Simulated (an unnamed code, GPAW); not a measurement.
**1T-HfSeTe under 1T-MgBr2, AA: converging a work function**

Aim: the settings at which the work function of 1T-HfSeTe under 1T-MgBr2, AA stops moving.

Method: unnamed-code plane waves; layer without images along its normal, relaxation of atoms and in-plane cell, with D3(BJ) dispersion, in the first sound run; inputs show where later runs differ, in GPAW 26.7.0 and the unnamed code.

## (1) Set-up

The cell holds 6 atoms: 1 Te, 1 Hf, 1 Se, 2 Br and 1 Mg. Cell: a = 3.873 Å, b = 3.873 Å, c = 27.277 Å, α = 90.0°, β = 90.0°, γ = 120.0°. Regions: layer 1: 1T-HfSeTe, 3 atoms (1 Te, 1 Hf and 1 Se); layer 2: 1T-MgBr2, 3 atoms (2 Br and 1 Mg). Vacuum lies along c.

## (2) Relaxation

The atoms are relaxed first, since the surface dipole, and with it the work function, follows the positions of the outer layers.

input.yaml reads:

```yaml
crystal:
  lattice:
    - [3.8725, 0.0, 0.0]
    - [-1.93625, 3.3536833762, 0.0]
    - [0.0, 0.0, 27.276791059]
  atoms:
    - { symbol: Te, position: [0.6666666667, 0.3333333333, 0.3299508355] }
    - { symbol: Hf, position: [0.0, 0.0, 0.4020832488] }
    - { symbol: Se, position: [0.3333333333, 0.6666666667, 0.4637854456] }
    - { symbol: Br, position: [0.6666666667, 0.3333333333, 0.579268238] }
    - { symbol: Mg, position: [0.0, 0.0, 0.6246587012] }
    - { symbol: Br, position: [0.3333333333, 0.6666666667, 0.6700491645] }
  periodic: [true, true, false]
kpoints:
  mp_grid: { grid: [9, 9, 1] }
hamiltonian:
  xc: pbe
  dispersion: d3bj
scf:
  occupations: { method: fermi_dirac, width: 0.05 }
relax:
  f_tol: 0.01
  max_steps: 90
  cell: {}
```

On the command line:

```bash
$ dft run input.yaml --threads 4 --pin off --max-ram 8192MiB --backend cpu --events-out ev --progress --plain --runs-dir out
```

Numbers of over 12 decimals in the logs are rounded to 6 here.

The log of the run:

```text
Warning: crystal.periodic: the lattice vector that does not repeat stood 0.000° off the slab's normal, 27.277 Å along it as the deck builds it. The run solves the slab on a vector along the normal, 42.354 Å long, with every atom where it was (on the deck's vector they left 18.00 Å outside them, and the widest stretch free of ions among them is 3.15 Å). A fractional position that the run reports is one of the run's ce [...]
crystal.periodic: the lattice vector that does not repeat stood 0.000° off the slab's normal, 27.277 Å along it as the deck builds it. The run solves the slab on a vector along the normal, 42.354 Å long, with every atom where it was (on the deck's vector they left 18.00 Å outside them, and the widest stretch free of ions among them is 3.15 Å). A fractional position that the run reports is one of the run's cell, which [...]
Engine: dft, x86_64-unknown-linux-gnu
Pseudopotentials: kind: paw
Pseudopotential: Te, paw, valence charge 16, recommended cutoff 420 eV (normal), Te.paw
Pseudopotential: Hf, paw, valence charge 26, recommended cutoff 420 eV (normal), Hf.paw
Pseudopotential: Se, paw, valence charge 16, recommended cutoff 420 eV (normal), Se.paw
Pseudopotential: Br, paw, valence charge 7, recommended cutoff 420 eV (normal), Br.paw
Pseudopotential: Mg, paw, valence charge 10, recommended cutoff 420 eV (normal), Mg.paw
Functional definition: PBE
  parameter kappa = 0.804
  parameter beta = 0.066725
  exchange = pbe_x(kappa = kappa, mu = beta*pi^2/3)
  correlation = pbe_c(beta = beta)
Crystal: 6 atoms, lattice volume = 550.052 Å³
Basis set: ecut = 420 eV, 10869 PW (Γ), exchange–correlation on 54×54×576 points (8 copies of the dense FFT grid, shifted against one another)
Bands: 50, of which v1, the nominal top of the filled ones, is band 41 counted from 1 (40 counted from 0)
Symmetry: 6 space group operations
Space group: P3m1 (ITA 156), of the structure as read, at distance tolerance 8.2e-5 Å
k-points: 12 of 81 (time reversal used)
Non-local potential: Te, projectors of the file, l = 0: 2, l = 1: 2, l = 2: 2, l = 3: 2
Non-local potential: Hf, projectors of the file, l = 0: 3, l = 1: 2, l = 2: 2, l = 3: 3
Non-local potential: Se, projectors of the file, l = 0: 2, l = 1: 2, l = 2: 3, l = 3: 1
Non-local potential: Br, projectors of the file, l = 0: 2, l = 1: 2, l = 2: 2
Non-local potential: Mg, projectors of the file, l = 0: 3, l = 1: 2, l = 2: 1
PAW form: soft (Blöchl's): semilocal exchange-correlation on the pseudo side does not see the compensation charge
PAW one-centre angular grid: Te, 590 points (default); XC on 64 Gauss nodes
PAW one-centre angular grid: Hf, 590 points (default); XC on 64 Gauss nodes
PAW one-centre angular grid: Se, 590 points (default); XC on 64 Gauss nodes
PAW one-centre angular grid: Br, 110 points (default); XC on 64 Gauss nodes
PAW one-centre angular grid: Mg, 110 points (default); XC on 64 Gauss nodes
Initial density: superposition of atomic densities (neutral atoms: chi_scale 0, normalization atom), corrected by the library's trained network
Initial wavefunctions: pseudopotential atomic-orbital guess
Functional: x = pbe(κ = 0.804, μ = 0.219515), c = pbe(β = 0.066725)
SCF iter   1: F=—  HF=-35669.222195 eV  |F-HF|=—  |Δ(HF+E_count)|=         —  Δρ=1.37e-3  dr2=1.50e-1  ethr=1.77e-3  ⟨swp⟩=13.8  Hψ=3601  notcnv=0  defer=14
preconditioner: auto → LDOS  [insulator: Δε(μ)=0.201 eV  Ē_g=11.576 eV  σ=0.050 eV  W_gap=0.62  n_scr=80 (ndim 8)  ℏωp=10.7 eV  f_vac=0.697  D(μ)=0.81/eV (n_scr^D=6)  ε∞_Penn≈1.9  β→1.0]
SCF iter   2: F=—  HF=-35669.268715 eV  |F-HF|=—  |Δ(HF+E_count)|=   4.65e-2  Δρ=2.74e-3  dr2=5.68e-1  ethr=1.83e-4  ⟨swp⟩=5.0  Hψ=1400  notcnv=0  defer=26  recentre
SCF iter   3: F=—  HF=-35669.216238 eV  |F-HF|=—  |Δ(HF+E_count)|=   5.25e-2  Δρ=3.74e-4  dr2=8.00e-3  ethr=1.83e-4  ⟨swp⟩=4.8  Hψ=1039  notcnv=0  defer=26
SCF iter   4: F=—  HF=-35669.215762 eV  |F-HF|=—  |Δ(HF+E_count)|=   4.76e-4  Δρ=1.71e-4  dr2=1.30e-3  ethr=9.76e-6  ⟨swp⟩=3.1  Hψ=1098  notcnv=0  defer=28
SCF iter   5: F=—  HF=-35669.215593 eV  |F-HF|=—  |Δ(HF+E_count)|=   1.70e-4  Δρ=8.90e-5  dr2=1.28e-4  ethr=1.58e-6  ⟨swp⟩=2.8  Hψ=770  notcnv=0  defer=28
SCF iter   6: F=—  HF=-35669.215600 eV  |F-HF|=—  |Δ(HF+E_count)|=   7.16e-6  Δρ=4.02e-5  dr2=1.70e-5  ethr=1.57e-7  ⟨swp⟩=2.8  Hψ=1009  notcnv=0  defer=28
SCF iter   7: F=—  HF=-35669.215711 eV  |F-HF|=—  |Δ(HF+E_count)|=   1.11e-4  Δρ=1.78e-5  dr2=1.74e-6  ethr=2.08e-8  ⟨swp⟩=3.0  Hψ=1075  notcnv=0  defer=28
SCF iter   8: F=—  HF=-35669.215713 eV  |F-HF|=—  |Δ(HF+E_count)|=   2.57e-6  Δρ=5.96e-6  dr2=2.34e-7  ethr=2.12e-9  ⟨swp⟩=3.0  Hψ=1089  notcnv=0  defer=28
SCF iter   9: F=-35669.215714 eV  HF=-35669.215714 eV  |F-HF|=5.97e-8  |Δ(HF+E_count)|=   3.21e-7  Δρ=2.39e-6  dr2=2.88e-8  ethr=1.22e-10  ⟨swp⟩=7.0  Hψ=2648  notcnv=0
SCF 1 converged in 9 iterations: F = -35669.215714 eV  dr2 = 2.88e-8
  greatest PAW one-centre occupation: 1.000 electrons in one spin orbital (limit 2), on the Mg atom at site 4 (counted from 0), in its partial waves of l = 0
relax step   1: F+E_penalty+E_count = -35669.21571362 eV  Δ(F+E_penalty+E_count) = +0.000e0 eV  max|allowed force component| = 1.837e0 eV/Å  Δτ_max = 0.0000 Å  P = -0.346 N/m  Ω = 550.052 Å³  fix = [c, alpha, beta]  reactions: c +0.000 N/m  (9 SCF iters, dr2 threshold 1.00e-7 eV, accepted)
Crystal: 6 atoms, lattice volume = 546.839 Å³
Basis set: ecut = 420 eV, 10773 PW (Γ), exchange–correlation on 54×54×576 points (8 copies of the dense FFT grid, shifted against one another)
Initial density: handed on by an earlier stage of this run
Initial wavefunctions: those handed on with the density
iter 1 solved again at ethr=3.62e-4 eV; its pass at ethr=3.10e-3 eV (dr2=2.97e-1 eV) is discarded
SCF iter   1: F=—  HF=-35669.957776 eV  |F-HF|=—  |Δ(HF+E_count)|=         —  Δρ=4.29e-3  dr2=3.10e-1  ethr=3.62e-4  ⟨swp⟩=4.6  Hψ=3512  notcnv=0
preconditioner: auto → LDOS  [insulator: Δε(μ)=0.377 eV  Ē_g=11.690 eV  σ=0.050 eV  W_gap=0.70  n_scr=80 (ndim 8)  ℏωp=10.8 eV  f_vac=0.695  D(μ)=0.73/eV (n_scr^D=6)  ε∞_Penn≈1.8  β→1.0]
SCF iter   2: F=—  HF=-35669.986010 eV  |F-HF|=—  |Δ(HF+E_count)|=   2.82e-2  Δρ=3.99e-3  dr2=4.42e-1  ethr=3.62e-4  ⟨swp⟩=6.2  Hψ=1634  notcnv=0  defer=13
SCF iter   3: F=—  HF=-35669.901044 eV  |F-HF|=—  |Δ(HF+E_count)|=   8.50e-2  Δρ=7.56e-4  dr2=9.22e-3  ethr=3.62e-4  ⟨swp⟩=4.6  Hψ=1083  notcnv=0  defer=30
SCF iter   4: F=—  HF=-35669.899039 eV  |F-HF|=—  |Δ(HF+E_count)|=   2.00e-3  Δρ=3.03e-4  dr2=1.71e-3  ethr=1.12e-5  ⟨swp⟩=3.8  Hψ=1341  notcnv=0  defer=33
[...]
iter 1 solved again at ethr=3.27e-5 eV; its pass at ethr=3.10e-3 eV (dr2=2.68e-2 eV) is discarded
SCF iter   1: F=—  HF=-35669.931828 eV  |F-HF|=—  |Δ(HF+E_count)|=         —  Δρ=1.44e-3  dr2=2.76e-2  ethr=3.27e-5  ⟨swp⟩=4.6  Hψ=3752  notcnv=0
preconditioner: auto → LDOS  [insulator: Δε(μ)=0.161 eV  Ē_g=11.660 eV  σ=0.050 eV  W_gap=0.56  n_scr=80 (ndim 8)  ℏωp=10.9 eV  f_vac=0.692  D(μ)=0.93/eV (n_scr^D=6)  ε∞_Penn≈1.9  β→1.0]
SCF iter   2: F=—  HF=-35669.937850 eV  |F-HF|=—  |Δ(HF+E_count)|=   6.02e-3  Δρ=1.21e-3  dr2=5.29e-2  ethr=3.27e-5  ⟨swp⟩=3.8  Hψ=1148  notcnv=0
SCF iter   3: F=—  HF=-35669.926962 eV  |F-HF|=—  |Δ(HF+E_count)|=   1.09e-2  Δρ=2.04e-4  dr2=2.10e-4  ethr=3.27e-5  ⟨swp⟩=3.1  Hψ=1180  notcnv=0  defer=1
SCF iter   4: F=—  HF=-35669.927216 eV  |F-HF|=—  |Δ(HF+E_count)|=   2.54e-4  Δρ=1.17e-4  dr2=2.30e-4  ethr=2.56e-7  ⟨swp⟩=3.3  Hψ=1384  notcnv=0  defer=1
SCF iter   5: F=—  HF=-35669.927189 eV  |F-HF|=—  |Δ(HF+E_count)|=   2.69e-5  Δρ=4.46e-5  dr2=4.56e-5  ethr=2.56e-7  ⟨swp⟩=2.4  Hψ=996  notcnv=0  defer=1
SCF iter   6: F=—  HF=-35669.927186 eV  |F-HF|=—  |Δ(HF+E_count)|=   3.03e-6  Δρ=2.19e-5  dr2=1.07e-5  ethr=5.57e-8  ⟨swp⟩=3.0  Hψ=845  notcnv=0  defer=1
SCF iter   7: F=-35669.927186 eV  HF=-35669.927185 eV  |F-HF|=5.87e-7  |Δ(HF+E_count)|=   1.06e-6  Δρ=8.88e-6  dr2=4.08e-7  ethr=7.32e-10  ⟨swp⟩=5.9  Hψ=3189  notcnv=0
SCF 3 converged in 7 iterations: F = -35669.927186 eV  dr2 = 4.08e-7
relax step   3: F+E_penalty+E_count = -35669.92718582 eV  Δ(F+E_penalty+E_count) = -2.803e-2 eV  max|allowed force component| = 1.929e-1 eV/Å  Δτ_max = 0.1060 Å  P = +0.079 N/m  Ω = 530.092 Å³  energy of the carried Pulay correction = +6.557e-4 eV  fix = [c, alpha, beta]  reactions: c +0.000 N/m  (7 SCF iters, dr2 threshold 6.00e-7 eV, accepted)
[...]
relax step   4: F+E_penalty+E_count = -35669.93301209 eV  Δ(F+E_penalty+E_count) = -5.826e-3 eV  max|allowed force component| = 5.385e-2 eV/Å  Δτ_max = 0.1561 Å  P = +0.118 N/m  Ω = 532.712 Å³  energy of the carried Pulay correction = +5.682e-4 eV  fix = [c, alpha, beta]  reactions: c +0.000 N/m  (8 SCF iters, dr2 threshold 6.00e-7 eV, accepted)
[...]
relax step   5: F+E_penalty+E_count = -35669.93696726 eV  Δ(F+E_penalty+E_count) = -3.955e-3 eV  max|allowed force component| = 3.452e-2 eV/Å  Δτ_max = 0.0868 Å  P = -0.020 N/m  Ω = 535.355 Å³  energy of the carried Pulay correction = +4.804e-4 eV  fix = [c, alpha, beta]  reactions: c -0.000 N/m  (8 SCF iters, dr2 threshold 1.81e-7 eV, accepted)
[...]
relax step   6: F+E_penalty+E_count = -35669.93730608 eV  Δ(F+E_penalty+E_count) = -3.388e-4 eV  max|allowed force component| = 6.747e-3 eV/Å  Δτ_max = 0.0161 Å  P = +0.000 N/m  Ω = 534.362 Å³  energy of the carried Pulay correction = +5.133e-4 eV  fix = [c, alpha, beta]  reactions: c +0.000 N/m  (7 SCF iters, dr2 threshold 7.45e-8 eV, accepted)
Initial wavefunctions: pseudopotential atomic-orbital guess (no wavefunctions were taken with the density)
iter 1 solved again at ethr=2.60e-6 eV; its pass at ethr=3.10e-3 eV (dr2=2.13e-3 eV) is discarded
SCF iter   1: F=—  HF=-35669.936602 eV  |F-HF|=—  |Δ(HF+E_count)|=         —  Δρ=1.31e-5  dr2=2.14e-7  ethr=2.60e-6  ⟨swp⟩=4.9  Hψ=5834  notcnv=0
eigensolver tolerance schedule: the retry pair's looser diagonalisation over-reported the residual by 9943.40 of it (diagonalisation noise at an unbounded share of the residual, at the tolerance the schedule requests for it); recorded, not acted on — ethr = c·dr2/N_el stays at c = 1.0e-1
preconditioner: auto → LDOS  [insulator: Δε(μ)=0.268 eV  Ē_g=11.659 eV  σ=0.050 eV  W_gap=0.67  n_scr=80 (ndim 8)  ℏωp=10.9 eV  f_vac=0.691  D(μ)=0.74/eV (n_scr^D=6)  ε∞_Penn≈1.9  β→1.0]
SCF iter   2: F=—  HF=-35669.936742 eV  |F-HF|=—  |Δ(HF+E_count)|=   1.40e-4  Δρ=9.06e-6  dr2=5.27e-7  ethr=2.61e-10  ⟨swp⟩=6.0  Hψ=2282  notcnv=0
SCF iter   3: F=—  HF=-35669.936741 eV  |F-HF|=—  |Δ(HF+E_count)|=   6.54e-7  Δρ=3.94e-6  dr2=1.36e-7  ethr=2.61e-10  ⟨swp⟩=3.0  Hψ=1289  notcnv=0
SCF iter   4: F=—  HF=-35669.936741 eV  |F-HF|=—  |Δ(HF+E_count)|=   2.85e-8  Δρ=1.12e-6  dr2=2.14e-8  ethr=1.66e-10  ⟨swp⟩=3.0  Hψ=1276  notcnv=0
SCF iter   5: F=—  HF=-35669.936741 eV  |F-HF|=—  |Δ(HF+E_count)|=   3.33e-9  Δρ=4.78e-7  dr2=2.45e-9  ethr=2.61e-11  ⟨swp⟩=3.2  Hψ=1092  notcnv=0
SCF iter   6: F=—  HF=-35669.936741 eV  |F-HF|=—  |Δ(HF+E_count)|=   1.08e-9  Δρ=2.08e-7  dr2=8.42e-10  ethr=2.99e-12  ⟨swp⟩=3.2  Hψ=1165  notcnv=0
SCF iter   7: F=—  HF=-35669.936741 eV  |F-HF|=—  |Δ(HF+E_count)|=  5.02e-10  Δρ=7.84e-8  dr2=6.74e-11  ethr=1.03e-12  ⟨swp⟩=2.9  Hψ=877  notcnv=0
SCF iter   8: F=-35669.936741 eV  HF=-35669.936741 eV  |F-HF|=7.28e-12  |Δ(HF+E_count)|=  4.29e-10  Δρ=2.89e-8  dr2=3.84e-12  ethr=1.00e-12  ⟨swp⟩=8.3  Hψ=3832  notcnv=0
SCF 7 converged in 8 iterations: F = -35669.936741 eV  dr2 = 3.84e-12
relax step   7: F+E_penalty+E_count = -35669.93674146 eV  Δ(F+E_penalty+E_count) = +5.646e-4 eV  max|allowed force component| = 6.594e-3 eV/Å  Δτ_max = 0.0000 Å  P = +0.002 N/m  Ω = 534.362 Å³  fix = [c, alpha, beta]  reactions: c +0.000 N/m  stress off target by 2.39e-3 N/m on what of the cell is left free  SCF on the basis re-selected at this cell (its energy is not comparable with the rows above)  (8 SCF iters)
basis re-selected at this cell: Δ(F+E_penalty+E_count) = +5.646e-4 eV, ΔP = +0.002 N/m vs the last step (what re-selecting the basis moved, of the pressure what is left beyond the Pulay correction that the steps carried, after the strain that the cell walked since its last selection, with what the two solves' SCF thresholds leave and, on support functions, any second-order correction that the steps lacked; it is no m [...]
SCF converged after 8 iterations
Free energy (F): -35669.936741 eV
Harris-Foulkes:  -35669.936741 eV  (|F-HF|=7.28e-12)
Internal energy: -35669.930877 eV  (E = F + TS)
E sigma→0 (E₀):  -35669.933809 eV
Entropy (-TS):   -0.005864 eV (-0.977 meV/atom)
Fermi energy:    -4.740278 eV
--- Per-component energies (eV) ---
  E_band       = -2332.299269
  E_kinetic    = 1064.863366
  E_local      = -354510.557016  (includes V_loc(G=0)·N_el)
  E_nonlocal   = -1914.386382
  E_hartree    = 176264.511266
  E_xc         = -1087.259786
  E_vxc        = -714.005543  (∫ρ·V_xc dr)
  E_paw        = -18286.160641  (= ΣΔE_a)
  E_vpaw       = 1212.764233  (= ΣTr[D̂ρ^β])
  E_aug_tail   = -0.000771  (compensation charges beyond the density's cutoff)
  E_ewald      = 162800.747023
  E_disp       = -1.687938  (pairwise vdW)
  E_smearing   = -0.005864  (= −TS)
  E_closure    = 0.000000  (closes the sum)
  Σ components = -35669.936741   (vs F -35669.936741, Δ=0.00e0)
--- Forces (eV/Å), atoms counted from 1 ---
  atom   1  Te     0.00000000     0.00000000     0.00659393
  atom   2  Hf     0.00000000    -0.00000000    -0.00288099
  atom   3  Se    -0.00000000    -0.00000000    -0.00659393
  atom   4  Br    -0.00000000    -0.00000000     0.00250837
  atom   5  Mg     0.00000000     0.00000000    -0.00016492
  atom   6  Br     0.00000000     0.00000000     0.00053722
  max |Σ_I F_I| component: 3.19e-7 eV/Å
--- 2D stress c σ (N/m, compression-positive) ---
        0.002386       0.000000      -0.000000
       -0.000000       0.002386      -0.000000
       -0.000000      -0.000000       0.000000
  P = ½ c Tr σ = 0.0024 N/m
--- Relaxed structure (6 steps of the walk, 6 accepted, 1 SCFs on fresh bases) ---
  F+E_penalty+E_count = -35669.93674146 eV   max|allowed force component| = 6.594e-3 eV/Å   (the final SCF, on the basis selected at the relaxed cell)
  cell:  # Å, volume = 534.3625 Å³
    - [3.816872, 0, 0]
    - [-1.908436, 3.305508, 0]
    - [0, 0, 42.353582]
  atoms:
    - { symbol: Te, position: [0.666667, 0.333333, 0.214439] }
    - { symbol: Hf, position: [0, 0, 0.258696] }
    - { symbol: Se, position: [0.333333, 0.666667, 0.293941] }
    - { symbol: Br, position: [0.666667, 0.333333, 0.367582] }
    - { symbol: Mg, position: [0, 0, 0.403264] }
    - { symbol: Br, position: [0.333333, 0.666667, 0.439105] }
```

Wall time 46 s (4 threads of Intel Xeon Platinum 8375C at 2.90GHz (Ice Lake), shared host); peak memory 1.2 GiB.

Step by step:

| step | energy less that of the first step (eV) | largest force component (eV/Å) | volume (Å³) |
| --- | --- | --- | --- |
| 1 | 0.0000 | 1.8367 | 550.05 |
| 2 | -0.6834 | 0.3916 | 546.84 |
| 3 | -0.7115 | 0.1929 | 530.09 |
| 4 | -0.7173 | 0.0538 | 532.71 |
| 5 | -0.7213 | 0.0345 | 535.36 |
| 6 | -0.7216 | 0.0067 | 534.36 |
| 7* | -0.7210 | 0.0066 | 534.36 |

Relaxation steps marked * repeat the geometry before them on a plane-wave basis chosen anew for their cell, so energy and pressure can jump there.

Forces are held to the 6 operations that the run works with; a distortion that breaks them can't arise in this run.

| cell as run | before | after | change |
| --- | --- | --- | --- |
| a (Å) | 3.873 | 3.817 | -1.4 % |
| b (Å) | 3.873 | 3.817 | -1.4 % |

The atoms that moved most (Å, along periodic axes as changes of fractional coordinates times the final cell, across vacuum about the mean position):

| atom | dx | dy | dz | length |
| --- | --- | --- | --- | --- |
| Br6 | 0.000 | 0.000 | 0.321 | 0.321 |
| Br4 | 0.000 | 0.000 | -0.232 | 0.232 |
| Se3 | 0.000 | 0.000 | -0.201 | 0.201 |
| Te1 | 0.000 | 0.000 | 0.082 | 0.082 |
| Mg5 | 0.000 | 0.000 | 0.041 | 0.041 |
| Hf2 | 0.000 | 0.000 | -0.011 | 0.011 |

Final coordinates:

```xyz
6
Lattice="3.8169 0.0000 0.0000 -1.9084 3.3055 0.0000 0.0000 0.0000 42.3536" Properties=species:S:1:pos:R:3
Te    1.9084    1.1018    9.0823
Hf    0.0000    0.0000   10.9567
Se    0.0000    2.2037   12.4494
Br    1.9084    1.1018   15.5684
Mg    0.0000    0.0000   17.0797
Br    0.0000    2.2037   18.5977
```

Numbers from this step:

| Item | Value |
| --- | --- |
| free energy | -35669.9367 eV |
| smearing term TS | 0.005864 eV |
| symmetry operations | 6 |

The relaxation lowered the energy of the cell by 0.721 eV.

(Part 1 of 3 ends here.)

[Logs are printed without paths, hosts, clocks, repeated set-up lines and the standing remarks that a program may print on its own settings, such as how far it seeks lower states.]

[Hosts, paths, dates, database ids (printed as entryN), source tags and the programs' standing remarks are cut or masked in the printed files.]
